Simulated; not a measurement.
## Sc3B (built on the sites of a database entry of La3In), mode at q = (0, -0.5, -0.5) of 80.6i cm⁻¹, pattern of space group no. 127: energy from the parent against largest atomic shift, fitted and tested on a withheld row

System: Sc3B (built on the sites of a database entry of La3In), mode at q = (0, -0.5, -0.5) of 80.6i cm⁻¹, pattern of space group no. 127, 6 Sc and 2 B in the cell. Cell as run: a = 4.058, b = 5.740, c = 5.740 Å, angles 90.0, 90.0, 90.0°, 8 atoms. From the study “Sc3B (built on the sites of a database entry of La3In): a soft mode frozen in”.

Method: DFT PBEsol, scalar-relativistic, plane waves, PAW. Settings shared by all rows: cutoff 420 eV, Methfessel-Paxton occupations, smearing width 0.15 eV. Each path keeps the symmetry of its pattern, so a lower phase may lie along a pattern not tried. The q mesh stands for a supercell only 8.1 Å across, so branches between the solved wavevectors are rough. The starting cell was built on a prototype and not taken from a measurement, so the phase need not exist.

The table, with one value held back:

```csv
largest atomic shift (Å),energy from the parent (meV/atom)
0,0.00
0.04,?
0.08,-1.61
0.14,-5.05
0.22,-14.07
0.32,-33.04
0.45,-59.41
0.6,-63.99
```

What energy from the parent should the row at largest atomic shift = 0.04 Å hold? Fit a suitable law to the other rows.

**Law.** Measured from the parent, where it is zero, the energy is expanded in even powers of the amplitude, as for a mode whose two signs are alike. In symbols, E = c2 u² + c4 u⁴ + c6 u⁶, with energy from the parent in meV/atom.

**Fit.** Least squares on 6 rows gives c2 = -286.372, c4 = -485.061 and c6 = 2186.29.

```csv
largest atomic shift (Å),computed,fit,computed − fit
0.08,-1.61,-1.852,0.242
0.14,-5.05,-5.783,0.733
0.22,-14.07,-14.749,0.679
0.32,-33.04,-32.063,-0.977
0.45,-59.41,-59.726,0.316
0.6,-63.99,-63.954,-0.036
```

The quadratic term is negative, so the parent is unstable along this mode; the fit's minimum lies at u = 0.544 Å, 70.6 meV/atom down.

**Prediction.** At largest atomic shift = 0.04 Å the law predicts -0.459 meV/atom. The computed value is -0.40 meV/atom, 0.059 above the prediction. The row lies between zero, where the law vanishes, and the first fitted row, so this is an interpolation. The miss is smaller than the rms residual of the fit, 0.593.

Measured cost of this study's runs, whether or not they are used above (PBEsol, Sc3B, cutoff 420 eV), all on 8 threads of Arm Neoverse V2, shared host:

| run | atoms | k-mesh | q-mesh | runs | wall time |
| --- | --- | --- | --- | --- | --- |
| SCF | 4 | 4×4×4 | – | 1 | 0.35 s |
| cell relaxation | 4 | 6×6×6 | – | 1 | 1.5 s |
| cell relaxation | 4 | 10×10×10 | – | 2 | 2.5 to 2.7 s each |
| SCF | 4 | 10×10×10 | – | 1 | 0.68 s |
| DFPT phonons | 4 | 10×10×10 | – | 1 | 19 s |
| DFPT phonons | 4 | 10×10×10 | 2×2×2 | 1 | 79 s |
| SCF | 8 | 8×8×4 | – | 6 | 2 to 2.8 s each |
| cell relaxation | 8 | 8×8×4 | – | 2 | 8.3 to 15 s each |
| DFPT phonons | 8 | 8×8×4 | – | 1 | 76 s |
| SCF | 8 | 8×6×6 | – | 9 | 2 to 4.1 s each |

[Logs are printed without paths, hosts, clocks, repeated set-up lines and the standing remarks that a program may print on its own settings, such as how far it seeks lower states.]

[Hosts, paths, dates, database ids (printed as entryN), source tags and the programs' standing remarks are cut or masked in the printed files.]
